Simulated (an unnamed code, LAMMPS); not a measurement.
# Which site? N in place of O in amorphous 84HfO2-16Y2O3 (mol %) (83 atoms), part 2 of 3

Aim: make N in place of O at several sites of amorphous 84HfO2-16Y2O3 (mol %) (83 atoms), relax each, and compare their energies.

unnamed code; Kohn-Sham DFT, PBE, PAW (set soft_2), plane waves.

The cell: 21 Hf, 8 Y and 54 O. The quench rate of 50 K/ps far exceeds what a furnace or splat quench reaches. The starting topology of bonds comes from the classical model. Sampling is at Γ alone, for a cell whose shortest periodic width is 11 Å. Spin–orbit coupling is left out.

So far. Step 2 (Single point at the start): The r.m.s. force at the start is 0.36 eV/Å. Step 3 (Relaxation): The relaxation converged after 16 steps, 2.39 eV below its start, with a largest force component of 0.039 eV/Å.

## (4) Single point at the relaxed geometry

One more single point at the end of the walk gives the fuller output and checks the residual forces.

input.yaml reads:

```yaml
crystal:
  lattice:
    - [10.5958, 0.0, 0.0]
    - [0.0, 10.5958, 0.0]
    - [0.0, 0.0, 10.5958]
  atoms:
    - { symbol: Hf, position: [0.18665, 0.50015, 0.01598] }
    - { symbol: Hf, position: [0.0332, 0.41717, 0.73277] }
    - { symbol: Hf, position: [0.44793, 0.34883, 0.41352] }
    - { symbol: Hf, position: [0.87335, 0.34908, 0.99973] }
    - { symbol: Hf, position: [0.71859, 0.3759, 0.70272] }
    - { symbol: Hf, position: [0.93282, 0.69617, 0.17367] }
    [... 71 atom lines left out ...]
    - { symbol: O, position: [0.33397, 0.36636, 0.93565] }
    - { symbol: O, position: [0.1784, 0.54542, 0.8155] }
    - { symbol: O, position: [0.30961, 0.07914, 0.73602] }
    - { symbol: O, position: [0.23213, 0.83486, 0.84853] }
    - { symbol: O, position: [0.59048, 0.48351, 0.80106] }
    - { symbol: O, position: [0.39856, 0.17837, 0.49319] }
kpoints:
  mp_grid: { grid: [1, 1, 1] }
hamiltonian:
  xc: pbe
scf:
  occupations: { method: fermi_dirac, width: 0.025 }
output:
  forces: true
  stress: true
  populations: true
  dos:
    method: { smearing: { sigma: 0.08 } }
    de: 0.1
    projected: { site_lists: { Hf: [Hf], O: [O], "Y": ["Y"] } }
  eigenvalues: true
  write_density: true
  write_potential: true
  volumetric_format: npy
```

Command:

```bash
$ dft run input.yaml --threads 4 --pin off --max-ram 8192MiB --backend cpu --events-out ev --progress --plain --runs-dir out
```

Numbers of over 12 decimals in the logs are rounded to 6 here.

What it wrote:

```text
[...]
Crystal: 83 atoms, lattice volume = 1189.601 Å³
Basis set: ecut = 420 eV, 23127 PW (Γ), exchange–correlation on 144×144×144 points (8 copies of the dense FFT grid, shifted against one another)
Bands: 575, of which v1, the nominal top of the filled ones, is band 479 counted from 1 (478 counted from 0)
Symmetry: 1 space group operations
[...]
k-points: 1
[...]
SCF iter   1: F=—  HF=-391723.173898 eV  |F-HF|=—  |Δ(HF+E_count)|=         —  Δρ=3.13e-3  dr2=1.34e-1  ethr=1.77e-3  ⟨swp⟩=5.0  Hψ=1799  notcnv=0  defer=66
[...]
SCF iter  11: F=-391723.178405 eV  HF=-391723.178405 eV  |F-HF|=3.89e-8  |Δ(HF+E_count)|=   4.55e-8  Δρ=2.39e-6  dr2=6.14e-8  ethr=1.04e-11  ⟨swp⟩=8.0  Hψ=3619  notcnv=0
SCF 1 converged in 11 iterations: F = -391723.178405 eV  dr2 = 6.14e-8
[...]
SCF converged after 11 iterations
Free energy (F): -391723.178405 eV
[...]
Internal energy: -391723.178405 eV  (E = F + TS)
E sigma→0 (E₀):  -391723.178405 eV
Fermi energy:    11.896574 eV
[...]
--- Forces (eV/Å), atoms counted from 1 ---
  atom   1  Hf     0.01075230    -0.00697374    -0.00490585
  atom   2  Hf     0.01421002     0.00833081     0.00569898
  atom   3  Hf    -0.01143523     0.01203815    -0.00273957
  atom   4  Hf     0.00294605    -0.01806392     0.02883018
  atom   5  Hf     0.01095178     0.01636385    -0.00271101
  atom   6  Hf    -0.00914073     0.00095499     0.01904683
  atom   7  Hf     0.01691443    -0.00801947     0.00298293
  atom   8  Hf    -0.02220559    -0.01291308    -0.00451769
  atom   9  Hf     0.02776238     0.00567708    -0.00046567
  atom  10  Hf    -0.00597280    -0.02174779    -0.02837058
  atom  11  Hf     0.00336060    -0.01467640     0.01055624
  atom  12  Hf    -0.00570320    -0.00829051    -0.00836823
  atom  13  Hf     0.00512138     0.01345275     0.00727754
  atom  14  Hf     0.01338243     0.00997258     0.00068419
[...]
atom  82  O      0.01803495     0.00363143    -0.00341787
  atom  83  O     -0.00319316    -0.00075061     0.00413219
  max |Σ_I F_I| component: 8.72e-5 eV/Å
--- Stress (GPa, compression-positive) ---
       -4.328200      -0.878225       1.668631
       -0.878225      -4.820083      -0.336181
        1.668631      -0.336181      -4.621940
  P = ⅓ Tr σ = -4.5901 GPa (-45.901 kbar)
--- Band table (eV) ---
[...]
--- Löwdin populations: 83 sites ---
  site symbol       q [e]
     0     Hf     24.5405
     1     Hf     24.5747
     2     Hf     24.6117
[...]
82      O      6.6644
  spilling = 0.002810 (of n_electrons = 958.000000)
```

The job ended after 21 s (4 threads of INTEL XEON PLATINUM 8581C at 2.10GHz (Emerald Rapids), shared host; peak memory 2 GiB).

The run gave:

```yaml
free_energy: -391723.1784 eV
free_energy_per_atom: -4719.5564 eV/atom
scf_cycles: 11
pressure: -4.59 GPa
r_m_s_force_component: 0.01254 eV/Å
longest_force: 0.048 eV/Å
fermi_energy: 11.9 eV
spacing_of_highest_filled_and_lowest_empty_level: 3.899 eV
spilling_of_the_projection: 0.00281
```

## (5) N on a site of O, site O46

The site has 2 bonded neighbours (Hf2) at 1.94 Å on average, by cutoffs that count no bonds between two metal atoms or like ions. The change is made in the relaxed cell and the atoms are relaxed again, with spin allowed.

input.yaml reads:

```yaml
crystal:
  lattice:
    - [10.5958, 0.0, 0.0]
    - [0.0, 10.5958, 0.0]
    - [0.0, 0.0, 10.5958]
  atoms:
    [... atom lines 1 to 42 left out ...]
    - { symbol: O, position: [0.59257, 0.97685, 0.30718] }
    - { symbol: O, position: [0.76586, 0.79662, 0.51249] }
    - { symbol: O, position: [0.85799, 0.4761, 0.82707] }
    - { symbol: "N", position: [0.29194, 0.74802, 0.33019], spin: 0.6 }
    - { symbol: O, position: [0.96024, 0.83248, 0.7398] }
    - { symbol: O, position: [0.50509, 0.9628, 0.87334] }
    - { symbol: O, position: [0.82688, 0.8537, 0.23214] }
    [... atom lines 50 to 83 left out ...]
magnetization:
  spin_polarized: true
kpoints:
  mp_grid: { grid: [1, 1, 1] }
hamiltonian:
  xc: pbe
scf:
  occupations: { method: fermi_dirac, width: 0.025 }
  lower_state_search: "off"
output:
  forces: true
  eigenvalues: true
relax:
  f_tol: 0.05
  max_steps: 90
```

What it wrote:

```text
[...]
Crystal: 83 atoms, lattice volume = 1189.601 Å³
Basis set: ecut = 420 eV, 23127 PW (Γ), exchange–correlation on 144×144×144 points (8 copies of the dense FFT grid, shifted against one another)
Bands: 576, of which v1, the nominal top of the filled ones, is band 479 counted from 1 (478 counted from 0)
Symmetry: 1 space group operations
[...]
k-points: 1
[...]
Starting moments: Σ|m| = 1.8 μB on 3 of 83 sites
[...]
SCF iter   1: F=—  HF=-391566.482521 eV  |F-HF|=—  |Δ(HF+E_count)|=         —  Δρ=4.67e-2 (↑4.14e-2 ↓4.67e-2)  dr2=1.23e2  dr2_m=8.46e-1  M=0.003 μB ∫|m|=0.235 μB  β_m=0.30  ethr=3.10e-3  ⟨swp⟩=5.0  Hψ=3783  notcnv=0  defer=132
[...]
spin=Collinear: Kerker preconditioning applied to the charge; magnetization (m = ρ↑ − ρ↓) channel mixes plain (no charge-response kernel on spin).
SCF iter   2: F=—  HF=-391551.432492 eV  |F-HF|=—  |Δ(HF+E_count)|=    1.51e1  Δρ=3.01e-2 (↑2.64e-2 ↓3.01e-2)  dr2=6.07e1  dr2_m=4.19e-1  M=0.009 μB ∫|m|=0.166 μB  β_m=0.30  ethr=3.10e-3  ⟨swp⟩=2.0  Hψ=1956  notcnv=0  defer=184
[...]
spin=Collinear: Resta preconditioning applied to the charge; magnetization (m = ρ↑ − ρ↓) channel mixes plain (no charge-response kernel on spin).
SCF iter   3: F=—  HF=-391540.308166 eV  |F-HF|=—  |Δ(HF+E_count)|=    1.11e1  Δρ=1.75e-2 (↑1.52e-2 ↓1.75e-2)  dr2=1.85e1  dr2_m=2.46e-1  M=0.813 μB ∫|m|=0.835 μB  β_m=0.30  ethr=3.10e-3  ⟨swp⟩=3.0  Hψ=1988  notcnv=0  defer=172
SCF iter   4: F=—  HF=-391536.936679 eV  |F-HF|=—  |Δ(HF+E_count)|=    3.37e0  Δρ=1.05e-2 (↑8.16e-3 ↓1.05e-2)  dr2=5.96e0  dr2_m=1.82e-1  M=1.000 μB ∫|m|=1.070 μB  β_m=0.30  ethr=1.94e-3  ⟨swp⟩=2.5  Hψ=1496  notcnv=0  defer=178
[...]
SCF iter   8: F=—  HF=-391536.421705 eV  |F-HF|=—  |Δ(HF+E_count)|=   2.54e-2  Δρ=2.06e-3 (↑1.89e-3 ↓2.06e-3)  dr2=2.68e-2  dr2_m=3.67e-2  M=1.000 μB ∫|m|=1.065 μB  β_m=0.30  ethr=9.36e-6  ⟨swp⟩=2.0  Hψ=1604  notcnv=0  defer=184
[...]
spin-set hold released at iteration 8 (site moments contracting): the magnetisation degrees of freedom join the quasi-Newton model from the next iteration; the mixer history was flushed
SCF iter   9: F=—  HF=-391536.454093 eV  |F-HF|=—  |Δ(HF+E_count)|=   3.24e-2  Δρ=1.77e-3 (↑1.42e-3 ↓1.77e-3)  dr2=1.97e-2  dr2_m=2.43e-2  M=1.000 μB ∫|m|=1.076 μB  β_m=0.60  ethr=2.80e-6  ⟨swp⟩=2.0  Hψ=2016  notcnv=0  defer=184
SCF iter  10: F=—  HF=-391536.511131 eV  |F-HF|=—  |Δ(HF+E_count)|=   5.70e-2  Δρ=4.34e-4 (↑4.23e-4 ↓4.34e-4)  dr2=6.23e-3  dr2_m=5.00e-4  M=1.000 μB ∫|m|=1.102 μB  β_m=0.64  ethr=2.06e-6  ⟨swp⟩=3.0  Hψ=2644  notcnv=0  defer=184
[...]
SCF iter  17: F=-391536.515158 eV  HF=-391536.515161 eV  |F-HF|=3.26e-6  |Δ(HF+E_count)|=   1.88e-5  Δρ=2.03e-5 (↑1.35e-5 ↓2.03e-5)  dr2=9.36e-6  dr2_m=9.07e-7  M=1.000 μB ∫|m|=1.104 μB  β_m=0.88  ethr=6.53e-9  ⟨swp⟩=13.0  Hψ=5469  notcnv=0
SCF iter  18: F=-391536.515161 eV  HF=-391536.515166 eV  |F-HF|=4.93e-6  |Δ(HF+E_count)|=   4.68e-6  Δρ=1.11e-5 (↑1.00e-5 ↓1.11e-5)  dr2=4.74e-6  dr2_m=7.00e-8  M=1.000 μB ∫|m|=1.104 μB  ethr=9.79e-10  ⟨swp⟩=2.0  Hψ=3935  notcnv=0
SCF 1 converged in 18 iterations: F = -391536.515161 eV  dr2 = 4.74e-6
[...]
relax step   1: F+E_penalty+E_count = -391536.51516088 eV  Δ(F+E_penalty+E_count) = +0.000e0 eV  max|allowed force component| = 1.668e0 eV/Å  Δτ_max = 0.0000 Å  (18 SCF iters, dr2 threshold 6.25e-5 eV, accepted)
[...]
relax step   2: F+E_penalty+E_count = -391536.68944397 eV  Δ(F+E_penalty+E_count) = -1.743e-1 eV  max|allowed force component| = 2.933e-1 eV/Å  Δτ_max = 0.0850 Å  (9 SCF iters, dr2 threshold 1.00e-4 eV, accepted)
[...]
relax step   3: F+E_penalty+E_count = -391536.70710160 eV  Δ(F+E_penalty+E_count) = -1.766e-2 eV  max|allowed force component| = 1.033e-1 eV/Å  Δτ_max = 0.0229 Å  (8 SCF iters, dr2 threshold 5.38e-6 eV, accepted)
[...]
relax step   4: F+E_penalty+E_count = -391536.68180962 eV  Δ(F+E_penalty+E_count) = +2.529e-2 eV  max|allowed force component| = 3.246e-1 eV/Å  Δτ_max = 0.1254 Å  (12 SCF iters, rejected (line search))
[...]
relax step   5: F+E_penalty+E_count = -391536.71637040 eV  Δ(F+E_penalty+E_count) = -9.269e-3 eV  max|allowed force component| = 7.145e-2 eV/Å  Δτ_max = 0.0373 Å  (11 SCF iters, accepted)
[...]
relax step   6: F+E_penalty+E_count = -391536.71288818 eV  Δ(F+E_penalty+E_count) = +3.482e-3 eV  max|allowed force component| = 1.694e-1 eV/Å  Δτ_max = 0.1000 Å  (11 SCF iters, rejected (line search))
[...]
relax step   7: F+E_penalty+E_count = -391536.71838371 eV  Δ(F+E_penalty+E_count) = -2.013e-3 eV  max|allowed force component| = 2.813e-2 eV/Å  Δτ_max = 0.0357 Å  (11 SCF iters, accepted)
SCF converged after 11 iterations
Magnetization: 1.0000 μB (479.0000 up, 478.0000 down)
Absolute magnetization: 1.1137 μB (∫|ρ↑−ρ↓|, with the PAW one-centre terms)
[...]
Per-site moments (μB) at R_I (Å): [(-1.6298212675816007e-5, 0.839636), (2.6488682024427914e-6, 0.845552), (0.00121294, 0.807887), (-9.23267313097924e-6, 0.802062), (-1.3639125076261242e-5, 0.847841), [...]
Free energy (F): -391536.718384 eV
[...]
Internal energy: -391536.718383 eV  (E = F + TS)
E sigma→0 (E₀):  -391536.718383 eV
Entropy (-TS):   -0.000001 eV (-0.000 meV/atom)
Fermi energy:    11.048547 eV
[...]
Σ components = -391536.718384   (vs F -391536.718384, Δ=0.00e0)
--- Forces (eV/Å), atoms counted from 1 ---
  atom   1  Hf     0.01420933    -0.00886666    -0.01159476
  atom   2  Hf     0.01981970    -0.00836729     0.01875105
  atom   3  Hf     0.00566681    -0.00729518     0.00728302
  atom   4  Hf    -0.00535113     0.00380572     0.02007169
[...]
atom  83  O      0.00126507     0.00202938    -0.00181874
  max |Σ_I F_I| component: 1.40e-4 eV/Å
--- Band table (eV) ---
[...]
--- Relaxed structure (7 steps of the walk, 5 accepted, 0 SCFs on fresh bases) ---
  F+E_penalty+E_count = -391536.71838371 eV   max|allowed force component| = 2.813e-2 eV/Å
  atoms:
    - { symbol: Hf, position: [0.188024, 0.499399, 0.016080] }
    - { symbol: Hf, position: [0.032792, 0.417871, 0.733136] }
    - { symbol: Hf, position: [0.448002, 0.348697, 0.414308] }
    - { symbol: Hf, position: [0.872556, 0.349689, 0.999816] }
[...]
- { symbol: O, position: [0.397892, 0.178596, 0.493875] }
```

The job ended after 3.9 min (4 threads; peak memory 3.5 GiB).

The relaxation converged after 7 steps, 0.203 eV below its start, with a largest force component of 0.028 eV/Å.

Local excerpt of 12 atoms (numbers count through the whole input) about the N atom, after relaxation; x, y, z are measured from there.

```tsv
atom	x	y	z	distance (Å)	bonds	moment (μB)
N46	0.00	0.00	0.00	0.00	2	0.57
Hf10	-1.37	1.30	0.61	1.98	5	0.00
Hf20	1.55	-1.19	-0.58	2.04	6	0.00
O74	0.22	-2.62	0.53	2.68	3	0.04
O66	-2.64	-1.22	0.08	2.91	3	0.03
O65	-2.35	1.34	-1.22	2.97	4	0.00
O50	2.77	-0.59	1.07	3.02	3	0.01
O55	0.43	1.89	-2.39	3.08	2	0.03
O54	-0.62	3.16	0.46	3.25	3	0.02
O52	-0.47	1.68	2.75	3.25	4	0.00
O73	2.85	0.11	-1.58	3.26	3	0.01
O39	0.79	-2.14	-2.44	3.34	3	0.00
```

The column of bonds counts only the pairs O-Hf within 2.82 Å, O-Y within 3.00 Å, Hf-N within 2.88 Å; other neighbours, such as metal atoms beside each other in a compound, aren't counted, and periodic images can show an atom twice.

The largest move is 0.13 Å, by N46.

## (6) N on a site of O, site O79

The site has 4 bonded neighbours (Y2Hf2) at 2.34 Å on average. 

Input and log are left out; they have the form of those shown for this kind of step.

Run time: 6.3 min. Hardware: 4 threads of INTEL XEON PLATINUM 8581C at 2.10GHz (Emerald Rapids), shared host; peak memory 3.5 GiB; 24 min of CPU time.

The relaxation converged after 14 steps, 0.131 eV below its start, with a largest force component of 0.015 eV/Å.

Local excerpt of 11 atoms (numbers count through the whole input) about the N atom, after relaxation; x, y, z are measured from there.

```tsv
atom	x	y	z	distance (Å)	bonds	moment (μB)
N79	0.00	0.00	0.00	0.00	4	0.61
Hf1	0.08	-0.58	2.13	2.21	6	0.00
Hf2	-1.65	-1.34	-0.91	2.31	6	0.00
Y24	2.26	-0.62	-0.76	2.47	5	0.00
Y29	-0.49	1.99	-1.48	2.53	6	0.00
O37	-1.34	-2.14	1.19	2.79	4	0.01
O78	1.62	-1.98	1.27	2.86	4	0.01
O35	-1.49	0.05	-2.47	2.89	4	0.00
O57	-0.72	1.26	2.49	2.89	3	0.04
O34	-0.14	-2.67	-1.24	2.95	3	0.07
O81	0.57	2.95	0.25	3.01	3	0.02
```

The column of bonds counts only the pairs O-Hf within 2.82 Å, O-Y within 3.00 Å, Hf-N within 2.88 Å, Y-N within 3.05 Å; other neighbours, such as metal atoms beside each other in a compound, aren't counted, and periodic images can show an atom twice.

The largest move is 0.41 Å, by O75.

## (7) N on a site of O, site O33

The site has 3 bonded neighbours (Hf3) at 2.18 Å on average. 

Input and log are left out; they have the form of those shown for this kind of step.

Elapsed: 4.2 min, on 4 threads of INTEL XEON PLATINUM 8581C at 2.10GHz (Emerald Rapids), shared host; peak memory 3.5 GiB; 16 min of CPU time.

The relaxation converged after 9 steps, 0.138 eV below its start, with a largest force component of 0.034 eV/Å.

The surroundings of the N atom, after relaxation, nearest first, numbered as they follow in the input and with coordinates relative to it.

```tsv
atom	x	y	z	distance (Å)	bonds	moment (μB)
N33	0.00	0.00	0.00	0.00	3	0.62
Hf12	1.11	1.02	-1.54	2.15	6	0.00
Hf16	-1.98	-0.92	0.14	2.19	6	0.00
Hf3	0.89	0.94	1.99	2.37	6	0.00
O31	1.72	2.12	0.40	2.76	4	0.01
O41	-2.41	1.27	-0.47	2.76	3	0.04
O71	1.65	-0.81	-2.33	2.97	3	0.03
O74	-0.66	2.44	1.59	2.99	3	0.02
O83	0.32	-0.86	2.86	3.01	3	0.01
O54	-1.52	-2.35	1.53	3.19	3	0.01
O39	-0.13	2.96	-1.36	3.26	3	0.00
O30	-2.30	-1.63	-1.69	3.29	4	0.00
O78	-0.37	1.11	-3.09	3.31	4	0.00
O68	-2.40	0.14	2.27	3.31	4	0.00
O42	2.80	0.21	1.86	3.37	3	0.02
```

The column of bonds counts only the pairs O-Hf within 2.82 Å, O-Y within 3.08 Å, Hf-N within 2.88 Å; other neighbours, such as metal atoms beside each other in a compound, aren't counted, and periodic images can show an atom twice.

The largest move is 0.12 Å, by O30.

## (8) N on a site of O, site O58

The site has 3 bonded neighbours (Hf3) at 2.13 Å on average. 

Input and log are left out; they have the form of those shown for this kind of step.

Run time: 5.5 min. Hardware: 4 threads of INTEL XEON PLATINUM 8581C at 2.10GHz (Emerald Rapids), shared host; peak memory 3.5 GiB; 21 min of CPU time.

The relaxation converged after 11 steps, 0.225 eV below its start, with a largest force component of 0.024 eV/Å.

(Continued in part 3 of 3.)

[Logs are printed without paths, hosts, clocks, repeated set-up lines and the standing remarks that a program may print on its own settings, such as how far it seeks lower states.]

[Hosts, paths, dates, database ids (printed as entryN), source tags and the programs' standing remarks are cut or masked in the printed files.]
